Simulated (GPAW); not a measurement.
Entries from a set of simulations; values are calculated unless marked as measured. Some values are withheld and marked by numbers in brackets.

### In2S2 monolayer in an electric field

The cell holds 4 atoms: 2 S and 2 In. Its edges and angles: a = 3.912 Å, b = 3.912 Å, c = 19.177 Å, α = 90.0°, β = 90.0°, γ = 120.0°. Vacuum lies along c.

```xyz
4
Lattice="3.9117 0.0000 0.0000 -1.9558 3.3876 0.0000 0.0000 0.0000 19.1765" Properties=species:S:1:pos:R:3
S     0.0000    2.2584    7.0000
In    0.0000    0.0000    8.1784
In    0.0000    0.0000   10.9981
S     0.0000    2.2584   12.1765
```

```
method                                                                           : GPAW, PAW setups; slab in vacuum (and 2 further levels or steps)
program                                                                          : GPAW 26.7.0
settings of one run                                                              : mode pw, cutoff 400 eV, PBE, k mesh (9, 9), fermi-dirac smearing, smearing width 0.05 eV, nbands 160, dipole on, probe 4.8 Å, vac 7 Å
cost                                                                             : 10 runs, 22 min in all on 1 thread of Arm Neoverse V1, shared host (the runs of this entry)
notes                                                                            : The layer’s cell and atoms come from the relaxation; spin-orbit coupling and temperature are left out.
work function, both faces (Fermi level placed in the gap by the smearing)        : 5.45 eV
ionisation energy from the upper face (highest filled level on the mesh)         : 6.36 eV
electron affinity from the upper face (lowest empty Kohn-Sham level on the mesh) : 4.67 eV
dipole along the normal                                                          : -3.5e-4 e Å
induced dipole per field                                                         : 0.497 e Å per V/Å
out-of-plane polarisability per area, α/(ε0 A)                                   : 6.79 Å
```

The field induces 0.497 e Å per V/Å, a polarisable thickness α/(ε0 A) of 6.79 Å beside 5.18 Å between the outermost nuclei. A perfect conductor would give the distance between its two image planes; a dielectric of thickness t gives t(1 - 1/ε). The levels nearest the Fermi level on the mesh lie 1.69 eV apart, so the slab is gapped there: the smearing puts the Fermi level inside the gap, and from either face the ionisation energy is the work function plus 0.91 eV. Both are Kohn-Sham levels on the mesh, and semilocal gaps are too small, so the affinity tends to come out too large and the ionisation energy too small.

**blue phosphorene monolayer in an electric field**

The cell holds 2 atoms: 2 P. Cell: a = 3.283 Å, b = 3.283 Å, c = 15.244 Å, α = 90.0°, β = 90.0°, γ = 120.0°. Vacuum lies along c.

```xyz
2
Lattice="3.2829 0.0000 0.0000 -1.6415 2.8431 0.0000 0.0000 0.0000 15.2443" Properties=species:S:1:pos:R:3
P     1.6415    0.9477    7.0000
P     0.0000    1.8954    8.2443
```

```
method                                                                           : GPAW, PAW setups; slab in vacuum (and 2 further levels or steps)
program                                                                          : GPAW 26.7.0
settings of one run                                                              : mode pw, cutoff 400 eV, PBE, k mesh (12, 12), fermi-dirac smearing, smearing width 0.05 eV, nbands 160, dipole on, probe 4.8 Å, vac 7 Å
cost                                                                             : 9 runs, 3.5 min in all on 1 thread of Arm Neoverse V1, shared host (the runs of this entry)
notes                                                                            : The layer’s cell and atoms come from the relaxation; spin-orbit coupling and temperature are left out.
work function, both faces (Fermi level placed in the gap by the smearing)        : 5.19 eV
ionisation energy from the upper face (highest filled level on the mesh)         : 6.17 eV
electron affinity from the upper face (lowest empty Kohn-Sham level on the mesh) : 4.24 eV
dipole along the normal                                                          : -4.3e-5 e Å, near the numerical noise
induced dipole per field                                                         : [1]
out-of-plane polarisability per area, α/(ε0 A)                                   : 3.75 Å
```

Q: Give the missing entries.

[1] induced dipole per field (blue phosphorene monolayer): 0.193 e Å per V/Å. The field induces 0.193 e Å per V/Å, a polarisable thickness α/(ε0 A) of 3.75 Å beside 1.24 Å between the outermost nuclei. A perfect conductor would give the distance between its two image planes; a dielectric of thickness t gives t(1 - 1/ε).

[Logs are printed without paths, hosts, clocks, repeated set-up lines and the standing remarks that a program may print on its own settings, such as how far it seeks lower states.]

[Hosts, paths, dates, database ids (printed as entryN), source tags and the programs' standing remarks are cut or masked in the printed files.]
